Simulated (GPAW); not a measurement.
## Quasiparticle gap of TiS2 (2H monolayer) in GPAW

Aim: the G0W0 gap of TiS2 (2H monolayer) on LDA, step by step.

Main program and level: GPAW 26.7.0; LDA and many-body steps on it, plane waves.

Report form: the programs' logs are mostly left out.

## (1) The starting structure

The cell holds 3 atoms: 1 Ti and 2 S. Its edges and angles: a = 3.474 Å, b = 3.474 Å, c = 14.400 Å, α = 90.0°, β = 90.0°, γ = 120.0°. Vacuum lies along c.

Coordinates:

```cif
data_structure
_symmetry_space_group_name_H-M 'P 1'
_symmetry_Int_Tables_number 1
_cell_length_a 3.4739
_cell_length_b 3.4739
_cell_length_c 14.4000
_cell_angle_alpha 90.000
_cell_angle_beta 90.000
_cell_angle_gamma 120.000
_cell_volume 150.50
loop_
_atom_site_label
_atom_site_type_symbol
_atom_site_fract_x
_atom_site_fract_y
_atom_site_fract_z
_atom_site_occupancy
Ti1 Ti 0.33333 0.66667 0.50000 1
S2 S 0.66667 0.33333 0.61777 1
S3 S 0.66667 0.33333 0.38223 1
```

The start is a generated structure, not a measured one.

## (2) Relaxation

This step: GPAW 26.7.0; DFT, LDA, plane waves, PAW.

Gaps follow bond lengths, so the structure is brought to rest first.

Input file run.py:

```python
import json
import numpy as np
from gpaw.mpi import world
from ase import Atoms
from ase.constraints import FixSymmetry
from ase.filters import FrechetCellFilter
from ase.optimize import BFGS
from gpaw import GPAW, PW, FermiDirac

atoms = Atoms(['Ti', 'S', 'S'],
    cell=[[3.4738919600, 0.0000000000, 0.0000000000],
      [-1.7369459800, 3.0084786874, 0.0000000000],
      [0.0000000000, 0.0000000000, 14.4000000000]],
    scaled_positions=[[0.3333333333, 0.6666666667, 0.5000000000],
      [0.6666666667, 0.3333333333, 0.6177719278],
      [0.6666666667, 0.3333333333, 0.3822280722]],
    pbc=(True, True, False))
atoms.set_constraint(FixSymmetry(atoms))
atoms.calc = GPAW(mode=PW(550),
    xc='LDA',
    kpts={'size': (9, 9, 1), 'gamma': True},
    occupations=FermiDirac(0.02),
    convergence={'density': 1e-5},
    txt='relax.txt')
steps = []
opt = BFGS(FrechetCellFilter(atoms, mask=[1, 1, 0, 0, 0, 1]), logfile='bfgs.log')
opt.attach(lambda: steps.append([atoms.get_potential_energy(), atoms.cell[:], atoms.positions.copy(), atoms.get_forces()]))
converged = opt.run(fmax=0.03, steps=50)
res = {'converged': bool(converged), 'steps': steps, 'cell': atoms.cell[:], 'frac': atoms.get_scaled_positions()}

if world.rank == 0:
    with open('result.json', 'w') as f:
        json.dump(res, f, default=lambda x: x.tolist())
```

Launch:

```
> mpirun -n 4 gpaw python run.py
```

Elapsed: 48 s, on 4 MPI ranks of Arm Neoverse V1, shared host; peak memory 0.89 GiB.

The steps of the relaxation:

| step | energy less that of the first step (eV) | largest force (eV/Å) |
| --- | --- | --- |
| 1 | 0.0000 | 2.8339 |
| 2 | -0.3209 | 2.4563 |
| 3 | -1.0386 | 0.6462 |
| 4 | -1.0548 | 0.0138 |
| 5 | -1.0578 | 0.1182 |
| 6 | -1.0613 | 0.1805 |
| 7 | -1.0638 | 0.1354 |
| 8 | -1.0645 | 0.0414 |
| 9 | -1.0647 | 0.0037 |

The atoms that moved most (Å):

| atom | dx | dy | dz | length |
| --- | --- | --- | --- | --- |
| S2 | 0.000 | 0.000 | -0.197 | 0.197 |
| S3 | 0.000 | 0.000 | 0.197 | 0.197 |

The relaxed structure:

```xyz
3
Lattice="3.2548 0.0000 0.0000 -1.6274 2.8187 0.0000 0.0000 0.0000 14.4000" Properties=species:S:1:pos:R:3
Ti    0.0000    1.8792    7.2000
S     1.6274    0.9396    8.6985
S     1.6274    0.9396    5.7015
```

## (3) Ground state

The ground-state density comes first.

Input file run.py:

```python
import json
import numpy as np
from gpaw.mpi import world
from ase import Atoms
from gpaw import GPAW, PW, FermiDirac

atoms = Atoms(['Ti', 'S', 'S'],
    cell=[[3.2548104421, 0.0000000000, 0.0000000000],
      [-1.6274052211, 2.8187485274, 0.0000000000],
      [0.0000000000, 0.0000000000, 14.4000000000]],
    scaled_positions=[[0.3333333333, 0.6666666667, 0.5000000000],
      [0.6666666667, 0.3333333333, 0.6040590499],
      [0.6666666667, 0.3333333333, 0.3959409501]],
    pbc=(True, True, False))
calc = GPAW(mode=PW(450),
    xc='LDA',
    kpts={'size': (12, 12, 1), 'gamma': True},
    occupations=FermiDirac(0.001),
    nbands=-7,
    convergence={'density': 1e-6, 'bands': -3},
    maxiter=100,
    txt='gs.txt')
atoms.calc = calc
res = {'energy': atoms.get_potential_energy()}
kpts = calc.get_ibz_k_points()
res['kpts'] = kpts
res['eigenvalues'] = [calc.get_eigenvalues(kpt=k) for k in range(len(kpts))]
res['n_electrons'] = calc.get_number_of_electrons()
calc.write('gs.gpw')

if world.rank == 0:
    with open('result.json', 'w') as f:
        json.dump(res, f, default=lambda x: x.tolist())
```

Launch:

```
> mpirun -n 4 gpaw python run.py
```

Elapsed: 7.4 s, on 4 MPI ranks; peak memory 0.68 GiB.

This step gave:

```
total energy               : -20.27 eV
gap                        : 0.6178 eV
k of the valence top       : 0.1667, -0.0833, 0
k of the conduction bottom : 0.4167, 0, 0
least direct gap           : 0.9655 eV
```

The gap is indirect, with the least direct gap 0.35 eV higher.

## (4) Bands along the symmetry lines

The cheap functional maps the bands first; the places of the edges decide which points the dearer methods must see.

Input file run.py:

```python
import json
import numpy as np
from gpaw.mpi import world
from gpaw import GPAW

path = [[0.000000, 0.000000, 0.000000],
    [0.062500, 0.000000, 0.000000],
    [0.125000, 0.000000, 0.000000],
    [0.187500, 0.000000, 0.000000],
    [0.250000, 0.000000, 0.000000],
    [0.312500, 0.000000, 0.000000],
    [0.375000, 0.000000, 0.000000],
    [0.437500, 0.000000, 0.000000],
    [0.500000, 0.000000, 0.000000],
    [0.479167, 0.041667, 0.000000],
    [0.458333, 0.083333, 0.000000],
    [0.437500, 0.125000, 0.000000],
    [0.416667, 0.166667, 0.000000],
    [0.395833, 0.208333, 0.000000],
    [0.375000, 0.250000, 0.000000],
    [0.354167, 0.291667, 0.000000],
    [0.333333, 0.333333, 0.000000],
    [0.291667, 0.291667, 0.000000],
    [0.250000, 0.250000, 0.000000],
    [0.208333, 0.208333, 0.000000],
    [0.166667, 0.166667, 0.000000],
    [0.125000, 0.125000, 0.000000],
    [0.083333, 0.083333, 0.000000],
    [0.041667, 0.041667, 0.000000],
    [0.000000, 0.000000, 0.000000]]
calc = GPAW('gs.gpw').fixed_density(kpts=path,
    symmetry='off',
    nbands=22,
    convergence={'bands': 18},
    txt='bands.txt')
res = {}
kpts = calc.get_ibz_k_points()
res['kpts'] = kpts
res['eigenvalues'] = [calc.get_eigenvalues(kpt=k) for k in range(len(kpts))]
res['n_electrons'] = calc.get_number_of_electrons()

if world.rank == 0:
    with open('result.json', 'w') as f:
        json.dump(res, f, default=lambda x: x.tolist())
```

Launch:

```
> mpirun -n 4 gpaw python run.py
```

It took 7.5 s on 4 MPI ranks; peak memory 0.74 GiB.

Numbers from this step:

* gap: 0.6133 eV
* k of the valence top: 0.125, 0.125, 0
* k of the conduction bottom: 0.375, 0, 0
* least direct gap: 0.9654 eV

The gap is 0.613 eV, −0.004 eV from the run before at this level.

Electronic bands along the path, in eV, zero at the top of the highest filled band:

| point | band 9 | band 10 | band 11 | band 12 | band 13 | band 14 | band 15 | band 16 |
| --- | --- | --- | --- | --- | --- | --- | --- | --- |
| Γ | -1.16 | -0.60 | -0.12 | -0.12 | 1.71 | 3.49 | 3.49 | 3.73 |
| halfway | -2.09 | -0.99 | -0.73 | -0.27 | 0.98 | 3.12 | 3.14 | 3.55 |
| M | -2.74 | -1.60 | -0.44 | -0.35 | 0.65 | 2.87 | 3.24 | 4.44 |
| halfway | -2.68 | -1.89 | -1.61 | -0.46 | 1.05 | 2.82 | 3.43 | 4.13 |
| K | -3.28 | -2.48 | -2.06 | -0.56 | 1.39 | 2.49 | 3.82 | 3.87 |
| halfway | -2.27 | -1.56 | -1.02 | -0.06 | 0.90 | 2.92 | 3.21 | 3.40 |
| Γ | -1.16 | -0.60 | -0.12 | -0.12 | 1.71 | 3.49 | 3.49 | 3.73 |

## (5) Empty states on the mesh, 9×9×1 mesh, 224 bands

The sums over transitions need many empty states on a uniform mesh; this step solves for them.

Input file run.py:

```python
import json
import numpy as np
from gpaw.mpi import world
from gpaw import GPAW

calc = GPAW('gs.gpw').fixed_density(kpts={'size': (9, 9, 1), 'gamma': True},
    parallel={'domain': 1, 'band': 1},
    txt='nscf.txt')
calc.diagonalize_full_hamiltonian(nbands=224)
calc.write('full.gpw', mode='all')
res = {}
kpts = calc.get_ibz_k_points()
res['kpts'] = kpts
res['eigenvalues'] = [calc.get_eigenvalues(kpt=k) for k in range(len(kpts))]
res['n_electrons'] = calc.get_number_of_electrons()

if world.rank == 0:
    with open('result.json', 'w') as f:
        json.dump(res, f, default=lambda x: x.tolist())
```

Launch:

```
> mpirun -n 4 gpaw python run.py
```

It took 69 s on 4 MPI ranks; peak memory 3.3 GiB.

This step gave:

| Item | Value |
| --- | --- |
| gap | 0.6232 eV |
| k of the valence top | 0.2222, -0.1111, 0 |
| k of the conduction bottom | 0.4444, 0, 0 |
| least direct gap | 1.001 eV |
| k points computed | 12 |
| lowest point of the top converged band, above the valence top | 77.3228 eV |

On this mesh the gap is 0.623 eV.

## (6) Screening and self-energy, 9×9×1 mesh, 99 bands, screening to 48 eV

Now the one-shot GW correction: screening in the RPA, then the self-energy of the levels asked for.

This step: G0W0 on LDA, plane waves, PAW.

Input file run.py:

```python
import json
import numpy as np
from gpaw.mpi import world
from gpaw.response.g0w0 import G0W0

gw = G0W0('full.gpw',
    filename='gw',
    kpts=[0, 2, 9],
    bands=(10, 14),
    ecut=48,
    nbands=99,
    truncation='2D',
    integrate_gamma='sphere',
    q0_correction=True,
    frequencies={'type': 'nonlinear', 'domega0': 0.15, 'omega2': 15.0},
    eta=0.1,
    nblocksmax=True)
gw.calculate()
res = {mode: {k: v for k, v in r.items() if k != 'sigma_eskwn'}
       for mode, r in gw.all_results.items()}

if world.rank == 0:
    with open('result.json', 'w') as f:
        json.dump(res, f, default=lambda x: x.tolist())
```

Launch:

```
> mpirun -n 4 gpaw python run.py
```

Elapsed: 81 s, on 4 MPI ranks; peak memory 1.7 GiB; 5.4 min of CPU time.

This step gave:

```
G0W0 gap on the points computed              : 1.641 eV
least direct G0W0 gap on the computed points : 2.267 eV
Z at the valence top                         : 0.6811
Z at the conduction bottom                   : 0.6784
starting gap on the mesh                     : 0.6232 eV
k of the valence top                         : 0, 0, 0
k of the conduction bottom                   : 0.4444, 0, 0
```

The gap on the mesh goes from 0.62 eV to 1.64 eV, a correction of +1.02 eV.

Limits: finite bands, cutoff and mesh. v1 is the top filled band, c1 the lowest empty one. The levels before and after the correction (eV, zero at the valence-band top of each column):

|  | conduction bottom | valence top |
| --- | --- | --- |
| Kohn-Sham | 0.62 | 0.00 |
| G0W0 | 1.64 | 0.00 |

|  | level | energy (eV) |
| --- | --- | --- |
| Kohn-Sham | Γ v2-v1 | -0.128 |
| Kohn-Sham | Γ c1 | 1.700 |
| Kohn-Sham | Γ c2 | 3.487 |
| Kohn-Sham | (0.444 0 0) v2 | -0.441 |
| Kohn-Sham | (0.444 0 0) v1 | -0.377 |
| Kohn-Sham | (0.444 0 0) c1 | 0.623 |
| Kohn-Sham | (0.444 0 0) c2 | 2.867 |
| G0W0 | Γ v2-v1 | 0.000 |
| G0W0 | Γ c1 | 2.936 |
| G0W0 | Γ c2 | 4.650 |
| G0W0 | (0.444 0 0) v2 | -0.736 |
| G0W0 | (0.444 0 0) v1 | -0.625 |
| G0W0 | (0.444 0 0) c1 | 1.641 |
| G0W0 | (0.444 0 0) c2 | 4.529 |

## (7) Where the time went

Times are wall times on 4 MPI ranks of Arm Neoverse V1, shared host, good to a factor of about two.

| step | time | share | memory (GiB) |
| --- | --- | --- | --- |
| relaxation | 48 s | 23 % | 0.89 |
| ground state | 7.4 s | 3 % | 0.68 |
| bands along the symmetry lines | 7.5 s | 4 % | 0.74 |
| empty states on the mesh | 69 s | 32 % | 3.3 |
| screening and self-energy | 81 s | 38 % | 1.7 |

## (8) What came out

```json
{
 "LDA gap": "0.61 eV, indirect",
 "G0W0 gap on the mesh": "1.64 eV",
 "GW settings": "9×9×1 mesh, 99 bands, screening to 48 eV, full frequency, Hilbert transform",
 "known limits": "not at the basis limit"
}
```

G0W0 moves the gap on the mesh from 0.62 eV to 1.64 eV (+1.02 eV), with Z of 0.68 and 0.68 at the edges. Only 3 of the mesh's irreducible points were corrected, so a valley elsewhere could overtake. Bands and cutoff are finite, so the gap is not at the basis limit. The miss can reach some tenths of an eV and take either sign; the mesh is an error of its own. These stock PAW sets were not made for GW. In the G0W0 run levels were corrected at 3 k points alone, so a gap called «on the mesh» is the least over those, and an edge elsewhere would be missed.

[Paths, hosts, dates, memory and timing lines, banners, echoed tables and standing remarks are left out of the program output.]

[Logs are printed without paths, hosts, clocks, repeated set-up lines and the standing remarks that a program may print on its own settings, such as how far it seeks lower states.]

[Runs of the session that timed out or met a known fault of the program may be left out.]

[Hosts, paths, dates, database ids (printed as entryN), source tags and the programs' standing remarks are cut or masked in the printed files.]
